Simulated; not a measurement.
**The germanene bilayer (AB) between two gates**

How do the bands of the germanene bilayer (AB) follow a displacement field between two gates?

Calculated with an electronic-structure code; plane-wave DFT, PBE-D3(BJ), built-in PAW.

Most raw output is cut from this account.

## (1) The starting structure

The cell holds 4 atoms: 4 Ge. Cell: a = 4.060 Å, b = 4.060 Å, c = 39.780 Å, α = 90.0°, β = 90.0°, γ = 120.0°. Regions: layer 1: germanene, 2 atoms (2 Ge); layer 2: germanene, 2 atoms (2 Ge). Vacuum lies along c.

## (2) Relaxation

The starting cell is a guess, so the in-plane lattice and the atoms are relaxed first, with the slab cut off from its images along the normal.

Input file input.yaml:

```yaml
crystal:
  lattice:
    - [4.06, 0.0, 0.0]
    - [-2.03, 3.5160631394, 0.0]
    - [0.0, 0.0, 39.7800000008]
  atoms:
    - { symbol: Ge, position: [0.6666666667, 0.3333333333, 0.4449472096] }
    - { symbol: Ge, position: [0.3333333333, 0.6666666667, 0.4622926093] }
    - { symbol: Ge, position: [0.0, 0.0, 0.5377073907] }
    - { symbol: Ge, position: [0.6666666667, 0.3333333333, 0.5550527904] }
  periodic: [true, true, false]
kpoints:
  mp_grid: { grid: [12, 12, 1] }
hamiltonian:
  xc: pbe
  dispersion: d3bj
scf:
  occupations: { method: fermi_dirac, width: 0.05 }
  convergence: { dr2_threshold: 1.0e-09 }
relax:
  f_tol: 0.004
  max_steps: 90
  cell: {}
output:
  write_potential: true
  write_density: true
  volumetric_format: npy
```

The run is started by

```
$ dft run input.yaml --threads 4 --pin off --max-ram 16384MiB --backend cpu --events-out ev --progress --plain --runs-dir out
```

Run time: 43 s. Hardware: 4 threads of Arm Neoverse V1, shared host; peak memory 1 GiB.

Relaxation path:

```csv
step,energy less that of the first step (eV),largest force component (eV/Å),volume (Å³)
1,0.0000,0.0911,567.87
2,-0.0107,0.0955,556.02
3,-0.0069,0.2078,545.81
4,-0.0248,0.0051,554.65
5,-0.0220,0.0618,548.31
6,-0.0251,0.0014,553.27
7*,-0.0247,0.0014,553.27
```

Relaxation steps marked * repeat the geometry before them on a plane-wave basis chosen anew for their cell, so energy and pressure can jump there. Relaxation steps 3, 5 were tried and not accepted.

Forces are held to the 12 operations that the run works with; a distortion that breaks them can't arise in this run.

```csv
cell as run,before,after,change
a (Å),4.060,4.007,-1.3 %
b (Å),4.060,4.007,-1.3 %
```

The atoms that moved most (Å, along periodic axes as changes of fractional coordinates times the final cell, across vacuum about the mean position):

```csv
atom,dx,dy,dz,length
Ge3,0.000,0.000,-0.094,0.094
Ge2,0.000,0.000,0.094,0.094
Ge1,0.000,0.000,0.048,0.048
Ge4,0.000,0.000,-0.048,0.048
```

Final coordinates:

```xyz
4
Lattice="4.0075 0.0000 0.0000 -2.0037 3.4706 0.0000 0.0000 0.0000 39.7800" Properties=species:S:1:pos:R:3
Ge    2.0037    1.1569   17.7477
Ge    0.0000    2.3137   18.4840
Ge    0.0000    0.0000   21.2960
Ge    2.0037    1.1569   22.0323
```

This step gave:

* energy at zero smearing: -17178.9747 eV

The lattice constant a goes from 4.060 to 4.007 Å.

## (3) Gated layer, displacement field 0, start network

The slab is cut off from its images along the normal. Two sheets of opposite charge stand for the gates, so the stack stays neutral in a displacement field; barriers ahead of the sheets keep electrons from leaking to them. The uncharged case sets the zero.

The cell differs from the one that the last finished run ended in (c 39.780 → 38.685 Å).

Input file input.yaml:

```yaml
crystal:
  lattice:
    - [4.0074604463, 0.0, 0.0]
    - [-2.0037302232, 3.4705625512, 0.0]
    - [0.0, 0.0, 38.6845826615]
  atoms:
    - { symbol: Ge, position: [0.6666666667, 0.3333333333, 0.4446215732] }
    - { symbol: Ge, position: [0.3333333333, 0.6666666667, 0.4636558319] }
    - { symbol: Ge, position: [0.0, 0.0, 0.5363441681] }
    - { symbol: Ge, position: [0.6666666667, 0.3333333333, 0.5553784268] }
  periodic: [true, true, false]
  symmetry: { detect: true }
kpoints:
  mp_grid: { grid: [42, 42, 1] }
  band_path:
    path: [[0, 0, 0], [0.5, 0, 0], [0.33333333, 0.33333333, 0], [0, 0, 0]]
    npoints: 16
hamiltonian:
  xc: pbe
  dispersion: d3bj
scf:
  occupations: { method: fermi_dirac, width: 0.02585 }
  convergence: { dr2_threshold: 1.0e-10 }
output:
  forces: true
  eigenvalues: true
  dos: { projected: true, e_range: [-3, 3], de: 0.01 }
  write_potential: true
  write_density: true
  volumetric_format: npy
  elf: true
external_charges:
  - { charge: 0, barrier: 10, axis: 3, height: 24.985, sigma: 0.25 }
  - { charge: 0, barrier: 10, axis: 3, height: 13.7, sigma: 0.25 }
```

Elapsed: 2.1 min, on 4 threads; peak memory 2.3 GiB; 8.2 min of CPU time.

This step gave:

- energy at zero smearing: -17178.9644 eV
- potential beyond the upper barrier and gate, less the barrier, from the Fermi level: 4.481 eV

Running mean over a fixed 2.7 Å (it still follows the layers) of the planar mean; beyond a gate it holds the 10 eV model barrier. The electron's electrostatic potential energy less the Fermi level by z:

```csv
z (Å),electron's electrostatic potential energy less the Fermi level (eV)
4,14.5
5,14.5
6,14.5
7,14.5
8,14.5
9,14.5
10,14.5
11,14.5
12,14.4
13,12.0
14,8.35
15,4.50
16,0.686
17,-3.87
18,-4.28
19,-1.46
20,-2.32
21,-4.66
22,-2.76
23,2.16
24,5.69
25,9.53
26,13.2
27,14.5
28,14.5
29,14.5
30,14.5
31,14.5
32,14.5
33,14.5
34,14.5
35,14.5
```

The density of states has structure finer than the step of the table below, so its rows give means over 0.2 eV, whole bins alone (the curve runs from -3 to 1.99 eV). Peaks (eV: height): -2.83: 4.80, -2.01: 3.80, -1.21: 7.86, -1.09: 3.99, -0.77: 4.56, 0.44: 3.65, 1.96: 3.32.

The density of states by energy, zero at the Fermi level; means over each step:

```csv
energy (eV),density of states (states/eV a cell)
-2.8,4.06
-2.6,2.30
-2.4,1.57
-2.2,2.19
-2.0,2.97
-1.8,2.73
-1.6,2.57
-1.4,1.94
-1.2,3.28
-1.0,2.82
-0.8,3.58
-0.6,2.53
-0.4,1.86
-0.2,0.889
0.0,0.328
0.2,1.01
0.4,2.37
0.6,1.50
0.8,1.23
1.0,1.94
1.2,2.22
1.4,1.81
1.6,1.72
1.8,1.86
```

Projected DOS per atom over height of the atomic layer and energy from the Fermi level. Layers: Ge Ge Ge Ge from below.

Ten even steps from '_' (0.07 states/eV) to '@' (0.85 states/eV), each cell a mean:
```
**++++**
++----++
++----++
**++++**
++====++
--::::--
%%----%%
++::::++
________
..::::..
==++++==
########
@@@@@@@@
@@****@@
%%****%%
**++++**
%%####%%
%%%%%%%%
++++++++
--====--
##@@@@##
##@@@@##
```
Columns: height of the atomic layer (Å) from 17.2 to 21.5 (not evenly spaced); rows upwards: energy from the Fermi level (eV) from -2.98 to 1.97.

Electronic bands along the path, in eV, zero at the Fermi level:

```csv
point,band 25,band 26,band 27,band 28,band 29,band 30,band 31,band 32
Γ,-0.33,-0.33,-0.29,-0.29,0.63,1.08,2.22,3.60
halfway,-2.92,-1.45,-1.16,-1.06,1.30,1.99,2.29,3.57
M,-2.10,-1.88,-1.66,-0.91,0.16,0.90,1.94,2.63
halfway,-3.29,-2.87,-1.25,-0.69,0.47,1.02,3.51,3.65
K,-3.74,-3.74,-0.66,-0.11,-0.11,0.56,4.83,4.83
halfway,-2.78,-2.15,-1.88,-0.93,1.80,2.14,3.32,3.83
Γ,-0.33,-0.33,-0.29,-0.29,0.63,1.08,2.22,3.60
```

ELF in the ca plane at fractional y = 0.333, with atoms of Ge within 0.2 Å of it. It is the smooth field of the valence electrons, not physical close to the nuclei.

Ten even steps from '0' (0.00) to '9' (0.64), each cell a mean:
```
00000000000012579888887411378888897521000000
00000000000014798755565311356555689742000000
00000000000025897410344211244311479852100000
00000000000126997311144200244211379963100000
00000000000025897521354211245311579852000000
00000000000014799765676311367656799741000000
00000000000002468888987411478988887420000000
00000000000000135678887522478887653200000000
00000000000000012356677522577665321000000000
00000000000000012356677522577665421000000000
00000000000001235788887522478888754210000000
```
Columns run along c (16.0 Å, from fractional 0.27 to 0.68 of the cell), rows up along a (4.0 Å). Atoms in or near the plane, at fractional coordinates: Ge at (0.44, 0.67), Ge at (0.56, 0.67).

Electrostatic potential energy in the ca plane at fractional y = 0.333, with atoms of Ge within 0.2 Å of it. With pseudopotentials it is smooth inside the atoms' cores, unlike the true potential.

Ten even steps from '0' (-37 eV) to '9' (10 eV), each cell a mean:
```
99999999988777777655667777776655677777788999
99999999988777776311357777775311367777788999
99999999988777775100036777764000046777788999
99999999988777764000036777763000046777788999
99999999988777775100046777764100157777788999
99999999988777776422367777776422467777788999
99999999988777777665667777776656677777788999
99999999988777777776667777776667777777788999
99999999988777777776666777766667777777788999
99999999988777777776666777766667777777788999
99999999988777777776667777776667777777788999
```
Columns run along c (16.0 Å, from fractional 0.27 to 0.68 of the cell; values clipped at the 3rd and 97th percentile), rows up along a (4.0 Å). Atoms in or near the plane, at fractional coordinates: Ge at (0.44, 0.67), Ge at (0.56, 0.67).

Valence density in the ca plane at fractional y = 0.333, with atoms of Ge within 0.2 Å of it. It is the smooth field of the valence electrons, not physical close to the nuclei.

Ten steps, logarithmic in the rise over the least value, from '0' (0 e/Å³) to '9' (34 e/Å³), each cell a mean:
```
00000000000000000111110000001111100000000000
00000000000000001233210000001233210000000000
00000000000000001478510000001487410000000000
00000000000000001599620000002699510000000000
00000000000000001377410000001477310000000000
00000000000000000123210000001232100000000000
00000000000000000011110000001111100000000000
00000000000000000001110000001110000000000000
00000000000000000000110000001100000000000000
00000000000000000000110000001100000000000000
00000000000000000001110000001110000000000000
```
Columns run along c (16.0 Å, from fractional 0.27 to 0.68 of the cell), rows up along a (4.0 Å). Atoms in or near the plane, at fractional coordinates: Ge at (0.44, 0.67), Ge at (0.56, 0.67).

There is no gap.

## (4) Gated layer, displacement field 0.905 V/nm

Edit input.yaml of step 3 so:

```diff
@@ -26,3 +26,2 @@
   eigenvalues: true
-  dos: { projected: true, e_range: [-3, 3], de: 0.01 }
   write_potential: true
@@ -30,5 +29,6 @@
   volumetric_format: npy
-  elf: true
 external_charges:
   - { charge: 0, barrier: 10, axis: 3, height: 24.985, sigma: 0.25 }
+  - { charge: -0.006954, axis: 3, height: 26.485, sigma: 0.5 }
   - { charge: 0, barrier: 10, axis: 3, height: 13.7, sigma: 0.25 }
+  - { charge: 0.006954, axis: 3, height: 12.2, sigma: 0.5 }
```

Elapsed: 2.1 min, on 4 threads; peak memory 2.3 GiB.

This step gave:

* energy at zero smearing: -17178.9623 eV
* potential beyond the upper barrier and gate, less the barrier, from the Fermi level: 4.820 eV

The electronic bands at the labelled points (eV, zero at the Fermi level):

```csv
point,band 25,band 26,band 27,band 28,band 29,band 30,band 31,band 32
Γ,-0.33,-0.33,-0.29,-0.29,0.63,1.08,2.22,3.60
halfway,-2.92,-1.45,-1.16,-1.06,1.30,1.99,2.29,3.57
M,-2.10,-1.88,-1.66,-0.91,0.16,0.90,1.94,2.63
halfway,-3.29,-2.87,-1.25,-0.69,0.47,1.02,3.51,3.65
K,-3.75,-3.74,-0.66,-0.11,-0.10,0.56,4.81,4.84
halfway,-2.78,-2.16,-1.88,-0.93,1.80,2.14,3.32,3.83
Γ,-0.33,-0.33,-0.29,-0.29,0.63,1.08,2.22,3.60
```

There is no gap.

Of the bands kept, 2 cross the Fermi level on this path.

## (5) Gated layer, displacement field 1.81 V/nm

Edit input.yaml of step 4 so:

```diff
@@ -31,4 +31,4 @@
   - { charge: 0, barrier: 10, axis: 3, height: 24.985, sigma: 0.25 }
-  - { charge: -0.006954, axis: 3, height: 26.485, sigma: 0.5 }
+  - { charge: -0.013908, axis: 3, height: 26.485, sigma: 0.5 }
   - { charge: 0, barrier: 10, axis: 3, height: 13.7, sigma: 0.25 }
-  - { charge: 0.006954, axis: 3, height: 12.2, sigma: 0.5 }
+  - { charge: 0.013908, axis: 3, height: 12.2, sigma: 0.5 }
```

The job ended after 2.1 min (4 threads; peak memory 2.3 GiB).

There is no gap.

## (6) Gated layer, displacement field 2.71 V/nm

Edit input.yaml of step 5 so:

```diff
@@ -31,4 +31,4 @@
   - { charge: 0, barrier: 10, axis: 3, height: 24.985, sigma: 0.25 }
-  - { charge: -0.013908, axis: 3, height: 26.485, sigma: 0.5 }
+  - { charge: -0.020862, axis: 3, height: 26.485, sigma: 0.5 }
   - { charge: 0, barrier: 10, axis: 3, height: 13.7, sigma: 0.25 }
-  - { charge: 0.013908, axis: 3, height: 12.2, sigma: 0.5 }
+  - { charge: 0.020862, axis: 3, height: 12.2, sigma: 0.5 }
```

The job ended after 2.1 min (4 threads; peak memory 2.3 GiB; 8.3 min of CPU time).

Electronic bands along the path, in eV, zero at the Fermi level:

```csv
point,band 25,band 26,band 27,band 28,band 29,band 30,band 31,band 32
Γ,-0.34,-0.34,-0.28,-0.28,0.63,1.08,2.21,3.60
halfway,-2.92,-1.45,-1.16,-1.06,1.30,1.99,2.29,3.57
M,-2.10,-1.88,-1.66,-0.91,0.16,0.90,1.94,2.63
halfway,-3.29,-2.87,-1.25,-0.69,0.47,1.02,3.51,3.66
K,-3.76,-3.73,-0.67,-0.13,-0.08,0.56,4.77,4.87
halfway,-2.78,-2.16,-1.88,-0.93,1.80,2.14,3.32,3.83
Γ,-0.34,-0.34,-0.28,-0.28,0.63,1.08,2.21,3.60
```

There is no gap.

Of the bands kept, 2 cross the Fermi level on this path.

## (7) Gated layer, displacement field 3.62 V/nm

Edit input.yaml of step 6 so:

```diff
@@ -26,2 +26,3 @@
   eigenvalues: true
+  dos: { projected: true, e_range: [-3, 3], de: 0.01 }
   write_potential: true
@@ -29,6 +30,7 @@
   volumetric_format: npy
+  elf: true
 external_charges:
   - { charge: 0, barrier: 10, axis: 3, height: 24.985, sigma: 0.25 }
-  - { charge: -0.020862, axis: 3, height: 26.485, sigma: 0.5 }
+  - { charge: -0.027816, axis: 3, height: 26.485, sigma: 0.5 }
   - { charge: 0, barrier: 10, axis: 3, height: 13.7, sigma: 0.25 }
-  - { charge: 0.020862, axis: 3, height: 12.2, sigma: 0.5 }
+  - { charge: 0.027816, axis: 3, height: 12.2, sigma: 0.5 }
```

Elapsed: 2.2 min, on 4 threads; peak memory 2.3 GiB; 8.7 min of CPU time.

There is no gap.

## (8) Gated layer, displacement field -1.81 V/nm

Edit input.yaml of step 7 so:

```diff
@@ -33,4 +33,4 @@
   - { charge: 0, barrier: 10, axis: 3, height: 24.985, sigma: 0.25 }
-  - { charge: -0.027816, axis: 3, height: 26.485, sigma: 0.5 }
+  - { charge: 0.013908, axis: 3, height: 26.485, sigma: 0.5 }
   - { charge: 0, barrier: 10, axis: 3, height: 13.7, sigma: 0.25 }
-  - { charge: 0.027816, axis: 3, height: 12.2, sigma: 0.5 }
+  - { charge: -0.013908, axis: 3, height: 12.2, sigma: 0.5 }
```

The job ended after 2.2 min (4 threads; peak memory 2.3 GiB; 8.6 min of CPU time).

The density of states has structure finer than the step of the table below, so its rows give means over 0.2 eV, whole bins alone (the curve runs from -3 to 1.99 eV). Peaks (eV: height): -2.83: 4.74, -2.01: 3.93, -1.21: 8.06, -1.09: 4.01, -0.77: 4.54, 0.44: 3.78, 1.96: 3.33.

Table of density of states by energy, zero at the Fermi level; means over each step:

energy (eV), density of states (states/eV a cell) and a bar:
```
     -2.8       4.06 ##############################
     -2.6       2.29 ################
     -2.4       1.57 ##########
     -2.2       2.19 ###############
     -2.0       2.97 #####################
     -1.8       2.73 ###################
     -1.6       2.57 ##################
     -1.4       1.94 #############
     -1.2       3.28 ########################
     -1.0       2.82 ####################
     -0.8       3.58 ##########################
     -0.6       2.53 ##################
     -0.4       1.85 ############
     -0.2       0.89 #####
      0.0       0.33 
      0.2       1.02 ######
      0.4       2.38 #################
      0.6       1.49 #########
      0.8       1.23 #######
      1.0       1.94 #############
      1.2       2.22 ###############
      1.4       1.81 ############
      1.6       1.72 ###########
      1.8       1.87 ############
```

There is no gap.

## (9) The series together

This step: plane-wave DFT, PBE-D3(BJ), built-in PAW; response to a displacement field between two gates.

The potential behind each gate is read from every run and counted from the uncharged case.

This step gave:

```
electrostatic distance between the gates : 7.477 Å
geometric distance between the gates     : 14.28 Å
```

Electron's potential behind the upper gate less behind the lower, less the value without field. Table of step of the electron's potential energy between the gates by displacement field D/eps0:

```csv
displacement field D/eps0 (V/nm),step of the electron's potential energy between the gates (eV)
-1.81,-1.35
0.00,0
0.90,0.677
1.81,1.35
2.71,2.03
3.62,2.71
```

By hand: 3.62 V/nm over the 14.28 Å between the sheets would give 5.17 V in vacuum; the run has 2.71 V, as over 7.48 Å.

## (10) Varying the input

This step: plane-wave DFT, PBE-D3(BJ), built-in PAW.

A run with a changed input: it repeats the earlier run at 0.905 V/nm with scf.mixing.preconditioner to local_kerker, scf.occupations.width from 0.02585 removed, scf.occupations.method from fermi_dirac to tetrahedron_uncorrected and scf.n_extra_bands to 16.

input.yaml, the sections that differ from step 8:

```yaml
scf:
  occupations: { method: tetrahedron_uncorrected }
  convergence: { dr2_threshold: 1.0e-10 }
  mixing: { preconditioner: local_kerker }
  n_extra_bands: 16
output:
  forces: true
  eigenvalues: true
  write_potential: true
  write_density: true
  volumetric_format: npy
external_charges:
  - { charge: 0, barrier: 10, axis: 3, height: 24.985, sigma: 0.25 }
  - { charge: -0.006954, axis: 3, height: 26.485, sigma: 0.5 }
  - { charge: 0, barrier: 10, axis: 3, height: 13.7, sigma: 0.25 }
  - { charge: 0.006954, axis: 3, height: 12.2, sigma: 0.5 }
# crystal, kpoints, hamiltonian: as in step 8
```

It took 2.5 min on 4 threads; peak memory 2.8 GiB.

This step gave:

```
potential beyond the upper barrier and gate, less the barrier, from the Fermi level : 4.838 eV
```

Electronic bands along the path, in eV, zero at the Fermi level:

```csv
point,band 25,band 26,band 27,band 28,band 29,band 30,band 31,band 32
Γ,-0.31,-0.31,-0.27,-0.27,0.65,1.10,2.23,3.62
halfway,-2.90,-1.44,-1.15,-1.04,1.32,2.01,2.31,3.59
M,-2.09,-1.87,-1.64,-0.89,0.18,0.91,1.95,2.65
halfway,-3.27,-2.85,-1.23,-0.67,0.49,1.04,3.53,3.67
K,-3.73,-3.72,-0.65,-0.10,-0.08,0.58,4.83,4.86
halfway,-2.76,-2.14,-1.86,-0.91,1.82,2.16,3.34,3.85
Γ,-0.31,-0.31,-0.27,-0.27,0.65,1.10,2.23,3.62
```

```csv
quantity,this run,earlier run,difference
"potential beyond the upper barrier and gate, less the barrier, from the Fermi level (eV)",4.838,4.820,0.018
```

It moves by +0.0176 eV.

Of the bands kept, 2 cross the Fermi level on this path.

## (11) Varying the input: scf.n_extra_bands = 32

Another changed input: it repeats the earlier run at 0.905 V/nm with scf.n_extra_bands to 32.

Edit input.yaml of step 10 so:

```diff
@@ -21,6 +21,5 @@
 scf:
-  occupations: { method: tetrahedron_uncorrected }
+  occupations: { method: fermi_dirac, width: 0.02585 }
   convergence: { dr2_threshold: 1.0e-10 }
-  mixing: { preconditioner: local_kerker }
-  n_extra_bands: 16
+  n_extra_bands: 32
 output:
```

Wall time 4.6 min (4 threads); peak memory 3.9 GiB.

Numbers from this step:

| Quantity | Value |
| --- | --- |
| energy at zero smearing | -17178.9623 eV |
| potential beyond the upper barrier and gate, less the barrier, from the Fermi level | 4.820 eV |

Electronic bands along the path, in eV, zero at the Fermi level:

(Unchanged from step 4.)

```csv
quantity,this run,earlier run,difference
"potential beyond the upper barrier and gate, less the barrier, from the Fermi level (eV)",4.820,4.820,0
```

Nothing in the table moves by 0.01 in its unit. The run took 13 SCF cycles against 12.

Of the bands kept, 2 cross the Fermi level on this path.

## (12) Results

```
gap with uncharged gates                 : none
electrostatic distance between the gates : 7.48 Å
geometric distance between the gates     : 14.3 Å
gap at 3.62 V/nm                         : none
```

The stack has no gap, with or without a field of 3.6 V/nm. The layers screen the field: the voltage is that of a vacuum gap 6.8 Å narrower than the real distance. The gates are charged sheets behind model barriers, not atoms. Gaps are the smaller of those on the path and on the mesh; band edges between these points would make them smaller still. Spin-orbit coupling is left out.

[Logs are printed without paths, hosts, clocks, repeated set-up lines and the standing remarks that a program may print on its own settings, such as how far it seeks lower states.]

[Hosts, paths, dates, database ids (printed as entryN), source tags and the programs' standing remarks are cut or masked in the printed files.]

[Maps of the electrostatic potential energy from the program leave out the sawtooth potential of an applied field or a dipole correction, so their vacuum need not be flat; planar profiles and work functions include it.]
